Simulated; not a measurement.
# Offsets and T(E) for GaN/AlN, part 3 of 5

Aim: the band alignment of GaN/AlN and what a thin layer of the second crystal passes. The lead is GaN zinc blende(001) and the layer set into it AlN zinc blende(001), on a common net of side 3.111 Å (-3.3 % and +0.0 % against typed lattice constants near PBE's). Layer spacings come from each crystal relaxed along the normal on that net, and the joins take bond lengths estimated from both crystals. The first steps treat the bulk crystals alone. LDA has lattice constants of its own, so the true strain differs. A measured valence offset exists (0.60 eV, GaN higher) and is compared at the end.

LDA DFT, plane waves, PAW files (the session's first sound run).

So far. Step 5 (Band edges, strain -0.0331, crystal GaN zinc …): The searched edges give 1.99 eV, as on the mesh. Step 6 (T(E) of the stack, stack GaN 16 / AlN 2, barrier …): At the listed wavevectors the lead's channels close after +0.04 eV and open again at +2.07 eV (grid energies). At +2.27 eV, 0.2 eV over the upper of these grid energies, the mean transmission is 0.67, and at -0.16 eV it is 1.1. In the worse lead the potential repeats within 1.3 meV, which the program lets pass.

## (7) Transmission through the layer, stack GaN 16 / AlN 6, barrier thickness 6.44 Å

Level of this step: LDA DFT, plane waves, PAW files; ballistic transmission by layer matching, the first crystal as both leads.

System of this step: GaN (16) / AlN (6). The cell holds 22 atoms: 11 N, 8 Ga and 3 Al. Cell: a = 3.111 Å, b = 3.111 Å, c = 24.577 Å, α = 86.4°, β = 86.4°, γ = 90.0°. Regions: 0: GaN, 16 atoms (8 N and 8 Ga); 1: AlN, 6 atoms (3 N and 3 Al). The structure's axis is c.

A thicker layer on the same net, with the same lead.

Contents of input.yaml:

```yaml
crystal:
  lattice:
    - [3.111, 0.0, 0.0]
    - [0.0, 3.111, 0.0]
    - [1.5555, 1.5555, 24.4779711694]
  atoms:
    - { symbol: "N", position: [0.5, 0.0, 0.0] }
    - { symbol: Ga, position: [0.4769406605, 0.4769406605, 0.0461186791] }
    - { symbol: "N", position: [-0.0461186791, 0.4538813209, 0.0922373581] }
    - { symbol: Ga, position: [-0.0691780186, -0.0691780186, 0.1383560372] }
    - { symbol: "N", position: [0.4077626419, -0.0922373581, 0.1844747163] }
    - { symbol: Ga, position: [0.3847033023, 0.3847033023, 0.2305933954] }
    - { symbol: "N", position: [-0.1383560372, 0.3616439628, 0.2767120744] }
    - { symbol: Ga, position: [-0.1614153768, -0.1614153768, 0.3228307535] }
    - { symbol: "N", position: [0.3155252837, -0.1844747163, 0.3689494326] }
    - { symbol: Ga, position: [0.2924659442, 0.2924659442, 0.4150681117] }
    - { symbol: "N", position: [-0.2305933954, 0.2694066046, 0.4611867907] }
    - { symbol: Ga, position: [-0.2536527349, -0.2536527349, 0.5073054698] }
    - { symbol: "N", position: [0.2232879256, -0.2767120744, 0.5534241489] }
    - { symbol: Ga, position: [0.200228586, 0.200228586, 0.599542828] }
    - { symbol: "N", position: [-0.3228307535, 0.1771692465, 0.645661507] }
    - { symbol: Ga, position: [-0.3458900931, -0.3458900931, 0.6917801861] }
    - { symbol: "N", position: [0.1314781777, -0.3685218223, 0.7370436446] }
    - { symbol: Al, position: [0.1096381017, 0.1096381017, 0.7807237965] }
    - { symbol: "N", position: [-0.4122019742, 0.0877980258, 0.8244039484] }
    - { symbol: Al, position: [-0.4340420502, -0.4340420502, 0.8680841003] }
    - { symbol: "N", position: [0.0441178739, -0.4558821261, 0.9117642522] }
    - { symbol: Al, position: [0.0222777979, 0.0222777979, 0.9554444041] }
kpoints:
  mp_grid: { grid: [8, 8, 1] }
scf:
  occupations: { method: fixed }
  max_iter: 120
hamiltonian:
  xc: lda
output:
  eigenvalues: true
  transmission:
    leads: [[7, 9]]
    kpoints: [[0.0, 0.0]]
    e_range: [-1.5, 4.0]
    de: 0.07
  write_potential: true
  write_density: true
  volumetric_format: npy
  elf: true
```

The run is started by

```sh
$ dft run input.yaml --threads 4 --pin off --max-ram 10240MiB --backend cpu --events-out ev --progress --plain --runs-dir out
```

Numbers of over 12 decimals in the logs are rounded to 6 here.

The log of the run:

```text
[...]
Crystal: 22 atoms, lattice volume = 236.906 Å³
Basis set: ecut = 420 eV, 4645 PW (Γ)
Bands: 106, of which v1, the nominal top of the filled ones, is band 84 counted from 1 (83 counted from 0)
Symmetry: 1 space group operations
k-points: 34 of 64 (time reversal used)
[...]
SCF iter   1: F=—  HF=-35326.136566 eV  |F-HF|=—  |Δ(HF+E_count)|=         —  Δρ=1.19e-2  dr2=3.70e-1  ethr=1.77e-3  ⟨swp⟩=4.9  Hψ=11734  notcnv=0  defer=624
[...]
SCF iter   8: F=-35326.026772 eV  HF=-35326.026772 eV  |F-HF|=5.14e-9  |Δ(HF+E_count)|=   5.34e-8  Δρ=2.54e-6  dr2=1.14e-8  ethr=5.95e-11  ⟨swp⟩=14.6  Hψ=17228  notcnv=0
SCF 1 converged in 8 iterations: F = -35326.026772 eV  dr2 = 1.14e-8
[...]
transmission: 7 of 33 steps passed
transmission: 11 of 33 steps passed
[...]
transmission: 33 of 33 steps passed
SCF converged after 8 iterations
Free energy (F): -35326.026772 eV
[...]
Internal energy: -35326.026772 eV  (E = F + TS)
E sigma→0 (E₀):  -35326.026772 eV
Fermi energy:    9.376065 eV
[...]
--- Band table (eV; the first three rows and the last of 34) ---
  k-point 0: bands = [... 80 lower, 9.1234, 9.1769, 9.3747, 9.3761, 11.6500, 12.1599, 12.4522, 12.7891, ... 18 higher]
  k-point 1: bands = [... 80 lower, 9.0356, 9.1031, 9.1088, 9.3374, 12.4251, 12.7403, 12.8787, 13.2324, ... 18 higher]
  k-point 2: bands = [... 80 lower, 8.6655, 8.7732, 9.0234, 9.1995, 13.5949, 13.6766, 13.8246, 13.9769, ... 18 higher]
  k-point 33: bands = [... 80 lower, 6.4884, 6.5034, 6.5453, 6.5509, 12.1988, 12.2733, 12.7729, 13.0643, ... 18 higher]
--- Transmission ---
  basis      : 89 plane waves across, 33 finite elements along
  points     : 1, as listed
[...]
crystal 0  : N1Ga1, at the sites [7, 9], period 2.2578 Å, over 18.06 Å; its Hamiltonian steps by up to 1.3 meV
[...]
channels       : 0.000000e0 a spin
[...]
slowest decay  : 0.1595 /Å at (0.0000, 0.0000)
  junction   : crystal 0 to crystal 0, 10.21 to 32.43 Å
    transmission   : 0.000000e0 a spin
[...]
```

The job ended after 29 s (4 threads of Intel Xeon Platinum 8488C (Sapphire Rapids), shared host; peak memory 1.2 GiB; 1.8 min of CPU time).

Numbers from this step:

| Item | Value |
| --- | --- |
| free energy | -35326.0268 eV |
| Fermi energy | 9.376 eV |
| gap on the k-mesh | 2.274 eV |

One spin. Transmission, mean over the listed wavevectors against energy, zero at the highest filled level on the SCF mesh:

| energy (eV) | transmission, mean over the listed wavevectors |
| --- | --- |
| -1.5000 | 2.53 |
| -1.2200 | 1.31 |
| -1.0100 | 0.728 |
| -0.7300 | 0.431 |
| -0.5200 | 0.319 |
| -0.2400 | 0.183 |
| -0.0300 | 0.00344 |
| 0.2500 | 0 |
| 0.5300 | 0 |
| 0.7400 | 0 |
| 1.0200 | 0 |
| 1.2300 | 0 |
| 1.5100 | 0 |
| 1.7200 | 0 |
| 2.0000 | 0 |
| 2.2800 | 0.0972 |
| 2.4900 | 0.170 |
| 2.6300 | 0.199 |
| 2.7700 | 0.0621 |
| 2.9800 | 0.419 |
| 3.2600 | 0.501 |
| 3.4700 | 1.17 |
| 3.7500 | 1.68 |

Valence density in the ca plane at fractional y = 0.022, with atoms of N and Al within 0.2 Å of it. It is the smooth field of the valence electrons, not physical close to the nuclei.

Values in units of 1e0 e/Å³, 5 rows by 16 columns, each cell a mean:
```
0.2 0.1 0.4 8.2 0.4 0.1 0.2 1.1 1.0 0.1 0.2 0.7 0.4 0.2 0.2 0.7
1.3 0.1 0.1 0.6 0.7 0.2 0.2 0.5 0.6 0.2 0.2 0.7 0.5 0.1 0.1 1.1
2.3 0.2 0.1 0.3 2.1 0.7 0.1 0.1 0.5 0.7 0.3 0.2 0.2 0.2 0.3 0.6
0.8 0.1 0.1 0.4 1.5 0.5 0.1 0.1 0.5 1.0 0.5 0.1 0.1 0.4 1.4 0.8
0.2 0.1 0.4 3.8 0.5 0.1 0.2 0.4 0.4 0.4 0.3 0.2 0.2 0.3 0.9 0.6
```
Columns run along c (16.0 Å, from fractional 0.00 to 0.65 of the cell), rows up along a (3.1 Å). Atoms in or near the plane, at fractional coordinates: N at (0.00, 0.50).

ELF in the ca plane at fractional y = 0.022, with atoms of N and Al within 0.2 Å of it. It is the smooth field of the valence electrons, not physical close to the nuclei.

Ten even steps from '0' (0.02) to '9' (0.88), each cell a mean:
```
22110147763212221237874111231158852001100025
21100257873221000268897311111599986300111499
23311147863221100268898421002688578620013799
57752125642112221258887311002698479720013795
78873222211135532224664111221489987410013797
78973221100146642122221002441048864100111599
68863222110136642112100013551002320001100048
35532124532124532223321012441002210001200001
```
Columns run along c (16.0 Å, from fractional 0.35 to 1.00 of the cell), rows up along a (3.1 Å). Atoms in or near the plane, at fractional coordinates: Al at (0.96, 0.02).

Electrostatic potential energy in the ca plane at fractional y = 0.022, with atoms of N and Al within 0.2 Å of it. With pseudopotentials it is smooth inside the atoms' cores, unlike the true potential.

Ten even steps from '0' (-17 eV) to '9' (13 eV), each cell a mean:
```
47999998876679998778889999974335899999734534
37999998664468999995147889988775369999864346
68999998775468999993016888999970006999988761
88888889988789998887458889999870005999999940
85575568999999975457899999986665248999988850
84464358999999852115899999863335899999864455
88776568999999852114899999843643799999733435
68998889998899974236899999853543799999636744
```
Columns run along c (16.0 Å, from fractional 0.35 to 1.00 of the cell; values clipped at the 3rd and 97th percentile), rows up along a (3.1 Å). Atoms in or near the plane, at fractional coordinates: Al at (0.96, 0.02).

At the listed wavevectors the lead's channels close after +0.04 eV and open again at +2.14 eV (grid energies). At +2.34 eV, 0.2 eV over the upper of these grid energies, the mean transmission is 0.12, and at -0.16 eV it is 0.12. In the worse lead the potential repeats within 1.3 meV, which the program lets pass.

## (8) T(E) of the stack, stack GaN 16 / AlN 8, barrier thickness 8.57 Å

System of this step: GaN (16) / AlN (8). The cell holds 24 atoms: 12 N, 8 Ga and 4 Al. Cell: a = 3.111 Å, b = 3.111 Å, c = 26.616 Å, α = 90.0°, β = 90.0°, γ = 90.0°. Regions: 0: GaN, 16 atoms (8 N and 8 Ga); 1: AlN, 8 atoms (4 N and 4 Al). The structure's axis is c.

A thicker layer on the same net, with the same lead.

Contents of input.yaml:

```yaml
crystal:
  lattice:
    - [3.111, 0.0, 0.0]
    - [0.0, 3.111, 0.0]
    - [0.0, 0.0, 26.616374167]
  atoms:
    - { symbol: "N", position: [0.5, 0.0, 0.0] }
    - { symbol: Ga, position: [0.5, 0.5, 0.042413429] }
    - { symbol: "N", position: [0.0, 0.5, 0.0848268581] }
    - { symbol: Ga, position: [0.0, 0.0, 0.1272402871] }
    - { symbol: "N", position: [0.5, 0.0, 0.1696537161] }
    - { symbol: Ga, position: [0.5, 0.5, 0.2120671451] }
    - { symbol: "N", position: [0.0, 0.5, 0.2544805742] }
    - { symbol: Ga, position: [0.0, 0.0, 0.2968940032] }
    - { symbol: "N", position: [0.5, 0.0, 0.3393074322] }
    - { symbol: Ga, position: [0.5, 0.5, 0.3817208613] }
    - { symbol: "N", position: [0.0, 0.5, 0.4241342903] }
    - { symbol: Ga, position: [0.0, 0.0, 0.4665477193] }
    - { symbol: "N", position: [0.5, 0.0, 0.5089611484] }
    - { symbol: Ga, position: [0.5, 0.5, 0.5513745774] }
    - { symbol: "N", position: [0.0, 0.5, 0.5937880064] }
    - { symbol: Ga, position: [0.0, 0.0, 0.6362014354] }
    - { symbol: "N", position: [0.5, 0.0, 0.6778283537] }
    - { symbol: Al, position: [0.5, 0.5, 0.7179991708] }
    - { symbol: "N", position: [0.0, 0.5, 0.7581699879] }
    - { symbol: Al, position: [0.0, 0.0, 0.7983408051] }
    - { symbol: "N", position: [0.5, 0.0, 0.8385116222] }
    - { symbol: Al, position: [0.5, 0.5, 0.8786824393] }
    - { symbol: "N", position: [0.0, 0.5, 0.9188532564] }
    - { symbol: Al, position: [0.0, 0.0, 0.9590240735] }
kpoints:
  mp_grid: { grid: [8, 8, 1] }
scf:
  occupations: { method: fixed }
  max_iter: 120
hamiltonian:
  xc: lda
output:
  eigenvalues: true
  transmission:
    leads: [[7, 9]]
    kpoints: [[0.0, 0.0]]
    e_range: [-1.5, 4.0]
    de: 0.07
  write_potential: true
  write_density: true
  volumetric_format: npy
```

The log of the run:

```text
[...]
Crystal: 24 atoms, lattice volume = 257.602 Å³
Basis set: ecut = 420 eV, 5105 PW (Γ)
Bands: 112, of which v1, the nominal top of the filled ones, is band 88 counted from 1 (87 counted from 0)
Symmetry: 4 space group operations
[...]
k-points: 25 of 64
[...]
k-point 24: bands = [... 84 lower, 6.4218, 6.4223, 6.4285, 6.4569, 11.9106, 12.0418, 12.8463, 12.8476, ... 20 higher]
--- Transmission ---
  basis      : 89 plane waves across, 38 finite elements along
  points     : 1, as listed
[...]
channels       : 0.000000e0 a spin
[...]
slowest decay  : 0.1596 /Å at (0.0000, 0.0000)
  junction   : crystal 0 to crystal 0, 10.11 to 34.47 Å
    transmission   : 0.000000e0 a spin
[...]
[key lines of the parts left out:]
SCF converged after 8 iterations
Free energy (F): -36215.832682 eV
Fermi energy:    9.241449 eV
```

Elapsed: 24 s, on 4 threads; peak memory 1.2 GiB; 92 s of CPU time.

One spin. Table of transmission, mean over the listed wavevectors by energy, zero at the highest filled level on the SCF mesh:

| energy (eV) | transmission, mean over the listed wavevectors |
| --- | --- |
| -1.5000 | 2.23 |
| -1.3600 | 2.54 |
| -1.2200 | 1.70 |
| -1.0100 | 0.512 |
| -0.7300 | 0.230 |
| -0.5200 | 0.153 |
| -0.2400 | 0.0752 |
| -0.0300 | 3.6e-4 |
| 0.2500 | 0 |
| 0.5300 | 0 |
| 0.7400 | 0 |
| 1.0200 | 0 |
| 1.2300 | 0 |
| 1.5100 | 0 |
| 1.7200 | 0 |
| 2.0000 | 0 |
| 2.2800 | 0.0404 |
| 2.4900 | 0.0912 |
| 2.6300 | 0.494 |
| 2.7700 | 0.118 |
| 2.9800 | 0.195 |
| 3.2600 | 0.312 |
| 3.4700 | 0.890 |
| 3.7500 | 1.50 |

At the listed wavevectors the lead's channels close after +0.04 eV and open again at +2.14 eV (grid energies). At +2.34 eV, 0.2 eV over the upper of these grid energies, the mean transmission is 0.053, and at -0.16 eV it is 0.049. In the worse lead the potential repeats within 1.1 meV, which the program lets pass.

## (9) Transmission through the layer, stack GaN 16 / AlN 10, barrier thickness 10.71 Å

System of this step: GaN (16) / AlN (10). The cell holds 26 atoms: 13 N, 8 Ga and 5 Al. Cell: a = 3.111 Å, b = 3.111 Å, c = 28.839 Å, α = 86.9°, β = 86.9°, γ = 90.0°. Regions: 0: GaN, 16 atoms (8 N and 8 Ga); 1: AlN, 10 atoms (5 N and 5 Al). The structure's axis is c.

A thicker layer on the same net, with the same lead.

Contents of input.yaml:

```yaml
crystal:
  lattice:
    - [3.111, 0.0, 0.0]
    - [0.0, 3.111, 0.0]
    - [1.5555, 1.5555, 28.7547771646]
  atoms:
    - { symbol: "N", position: [0.5, 0.0, 0.0] }
    - { symbol: Ga, position: [0.4803703626, 0.4803703626, 0.0392592747] }
    - { symbol: "N", position: [-0.0392592747, 0.4607407253, 0.0785185495] }
    - { symbol: Ga, position: [-0.0588889121, -0.0588889121, 0.1177778242] }
    - { symbol: "N", position: [0.4214814505, -0.0785185495, 0.157037099] }
    - { symbol: Ga, position: [0.4018518132, 0.4018518132, 0.1962963737] }
    - { symbol: "N", position: [-0.1177778242, 0.3822221758, 0.2355556484] }
    - { symbol: Ga, position: [-0.1374074616, -0.1374074616, 0.2748149232] }
    - { symbol: "N", position: [0.342962901, -0.157037099, 0.3140741979] }
    - { symbol: Ga, position: [0.3233332637, 0.3233332637, 0.3533334726] }
    - { symbol: "N", position: [-0.1962963737, 0.3037036263, 0.3925927474] }
    - { symbol: Ga, position: [-0.2159260111, -0.2159260111, 0.4318520221] }
    - { symbol: "N", position: [0.2644443516, -0.2355556484, 0.4711112969] }
    - { symbol: Ga, position: [0.2448147142, 0.2448147142, 0.5103705716] }
    - { symbol: "N", position: [-0.2748149232, 0.2251850768, 0.5496298463] }
    - { symbol: Ga, position: [-0.2944445605, -0.2944445605, 0.5888891211] }
    - { symbol: "N", position: [0.1862898123, -0.3137101877, 0.6274203754] }
    - { symbol: Al, position: [0.1676980929, 0.1676980929, 0.6646038143] }
    - { symbol: "N", position: [-0.3508936266, 0.1491063734, 0.7017872532] }
    - { symbol: Al, position: [-0.369485346, -0.369485346, 0.738970692] }
    - { symbol: "N", position: [0.1119229346, -0.3880770654, 0.7761541309] }
    - { symbol: Al, position: [0.0933312151, 0.0933312151, 0.8133375697] }
    - { symbol: "N", position: [-0.4252605043, 0.0747394957, 0.8505210086] }
    - { symbol: Al, position: [-0.4438522237, -0.4438522237, 0.8877044475] }
    - { symbol: "N", position: [0.0375560568, -0.4624439432, 0.9248878863] }
    - { symbol: Al, position: [0.0189643374, 0.0189643374, 0.9620713252] }
kpoints:
  mp_grid: { grid: [8, 8, 1] }
scf:
  occupations: { method: fixed }
  max_iter: 120
hamiltonian:
  xc: lda
output:
  eigenvalues: true
  dos: { projected: true, e_range: [-5, 7], de: 0.05 }
  transmission:
    leads: [[7, 9]]
    kpoints: [[0.0, 0.0]]
    e_range: [-1.5, 4.0]
    de: 0.07
  write_potential: true
  write_density: true
  volumetric_format: npy
checkpoint:
  write: b10.run
  compress: false
  write_wavefunctions: false
```

The log of the run:

```text
[...]
Crystal: 26 atoms, lattice volume = 278.298 Å³
Basis set: ecut = 420 eV, 5485 PW (Γ)
Bands: 118, of which v1, the nominal top of the filled ones, is band 92 counted from 1 (91 counted from 0)
Symmetry: 1 space group operations
k-points: 34 of 64 (time reversal used)
[...]
k-point 33: bands = [... 88 lower, 6.3048, 6.3226, 6.3431, 6.3458, 11.7706, 11.8086, 12.3723, 12.5641, ... 22 higher]
--- Transmission ---
  basis      : 89 plane waves across, 40 finite elements along
  points     : 1, as listed
[...]
channels       : 0.000000e0 a spin
[...]
slowest decay  : 0.1596 /Å at (0.0000, 0.0000)
  junction   : crystal 0 to crystal 0, 10.11 to 36.60 Å
    transmission   : 0.000000e0 a spin
[...]
[key lines of the parts left out:]
SCF converged after 8 iterations
Free energy (F): -37105.637963 eV
Fermi energy:    9.127568 eV
```

It took 39 s on 4 threads; peak memory 1.5 GiB; 2.5 min of CPU time.

At the listed wavevectors the lead's channels close after +0.04 eV and open again at +2.14 eV (grid energies). At +2.34 eV, 0.2 eV over the upper of these grid energies, the mean transmission is 0.013, and at -0.16 eV it is 0.018. In the worse lead the potential repeats within 1 meV, which the program lets pass.

## (10) Comparing the runs

Times are for 4 threads of Intel Xeon Platinum 8488C (Sapphire Rapids), shared host. The series side by side:

| no. | barrier thickness (Å) | potential step in the lower lead (meV) | time | memory (GiB) |
| --- | --- | --- | --- | --- |
| 1 | 2.16 | 1.3 | 19 s | 0.99 |
| 2 | 6.44 | 1.3 | 29 s | 1.2 |
| 3 | 8.57 | 1.1 | 24 s | 1.2 |
| 4 | 10.71 | 1 | 39 s | 1.5 |

The runs together. Transmission, mean over the listed wavevectors against energy, zero at the highest filled level on the SCF mesh:

| energy (eV) | 2.16 | 6.44 | 8.57 | 10.71 |
| --- | --- | --- | --- | --- |
| -1.50 | 2.18 | 2.53 | 2.23 | 2.15 |
| -1.29 | 2.12 | 1.62 | 2.35 | 2.23 |
| -1.08 | 2.06 | 0.868 | 0.716 | 0.690 |
| -0.87 | 1.97 | 0.543 | 0.319 | 0.201 |
| -0.66 | 1.85 | 0.389 | 0.200 | 0.106 |
| -0.38 | 1.59 | 0.256 | 0.114 | 0.0501 |
| -0.17 | 1.15 | 0.134 | 0.0525 | 0.0200 |
| -0.03 | 0.287 | 0.00344 | 3.6e-4 | 3.7e-5 |
| 0.04 | 0.0787 | 0.00117 | 1.2e-4 | 1.1e-5 |
| 0.25 | 0 | 0 | 0 | 0 |
| 0.46 | 0 | 0 | 0 | 0 |
| 0.67 | 0 | 0 | 0 | 0 |
| 0.88 | 0 | 0 | 0 | 0 |
| 1.09 | 0 | 0 | 0 | 0 |
| 1.37 | 0 | 0 | 0 | 0 |
| 1.58 | 0 | 0 | 0 | 0 |
| 1.79 | 0 | 0 | 0 | 0 |
| 2.00 | 0 | 0 | 0 | 0 |
| 2.21 | 0.612 | 0.0681 | 0.0266 | 0.00725 |
| 2.42 | 0.763 | 0.148 | 0.0713 | 0.0149 |
| 2.63 | 0.817 | 0.199 | 0.494 | 0.0653 |
| 2.84 | 0.840 | 0.512 | 0.145 | 0.0875 |
| 2.91 | 0.843 | 0.421 | 0.169 | 0.102 |
| 3.12 | 0.816 | 0.453 | 0.251 | 0.166 |
| 3.33 | 0.975 | 0.528 | 0.337 | 0.285 |
| 3.54 | 1.46 | 1.52 | 1.18 | 0.835 |
| 3.75 | 1.72 | 1.68 | 1.50 | 1.45 |
| 3.96 | 1.81 | 1.71 | 1.73 | 1.83 |

## (11) Band offsets

This step: Band offsets by the line-up of averaged potentials, LDA DFT, plane waves, PAW files.

The middles of both crystals in the thickest stack are taken as bulk-like. The averaged potential there ties each bulk run's band edges to one scale.

Contents of align.yaml:

```yaml
offset:
  left: { bulk: { run: GaN.run }, window: [6.198, 10.714], period: 2.2578 }
  right: { bulk: { run: AlN.run }, window: [21.078, 24.649], period: 2.1384 }
  interface: { run: b10.run, axis: 3 }
```

The run is started by

```sh
$ dft align-bands align.yaml -- --threads 4 --pin off
```

The log of the run:

```text
valence offset -0.979 eV, conduction offset +0.124 eV (right less left)
  left: levels by lda on the potential of lda; from 6.20 to 10.71 Å its average varies by 0.0019 eV and climbs by -0.0019; the bulk's density to 0.00 %
  right: levels by lda on the potential of lda; from 21.08 to 24.65 Å its average varies by 0.0023 eV and climbs by -0.0023; the bulk's density to 0.00 %
  line-up +0.1322 eV
```

Wall time 0.14 s (4 threads).

This step gave:

```yaml
valence_band_offset: -0.9789 eV
conduction_band_offset: 0.1239 eV
line_up_of_the_mean_potentials: 0.1322 eV
climb_of_the_potential_across_the_left_window: -0.001881 eV
climb_of_the_potential_across_the_right_window: -0.002276 eV
```

The valence offset is -0.98 eV. Inside the windows the averaged potential varies by 0.0023 eV at most, within the program's limit of 0.03 eV. By hand: the valence edge lies +4.681 eV from the mean potential in the first crystal and +3.570 eV in the second, and the means differ by +0.132 eV across the join, so the offset is (+3.570) − (+4.681) + (+0.132) = -0.979 eV.

## (12) The alignment as a diagram

This step: Band alignment, LDA DFT, plane waves, PAW files.

No new run: the edges on one scale.

The band alignment (eV, zero at the valence edge of the left side):

|  | conduction bottom | valence top |
| --- | --- | --- |
| GaN (LDA) | 1.99 | 0.00 |
| AlN (LDA) | 2.11 | -0.98 |

[end of part 3 of 5]

[Logs are printed without paths, hosts, clocks, repeated set-up lines and the standing remarks that a program may print on its own settings, such as how far it seeks lower states.]

[Hosts, paths, dates, database ids (printed as entryN), source tags and the programs' standing remarks are cut or masked in the printed files.]
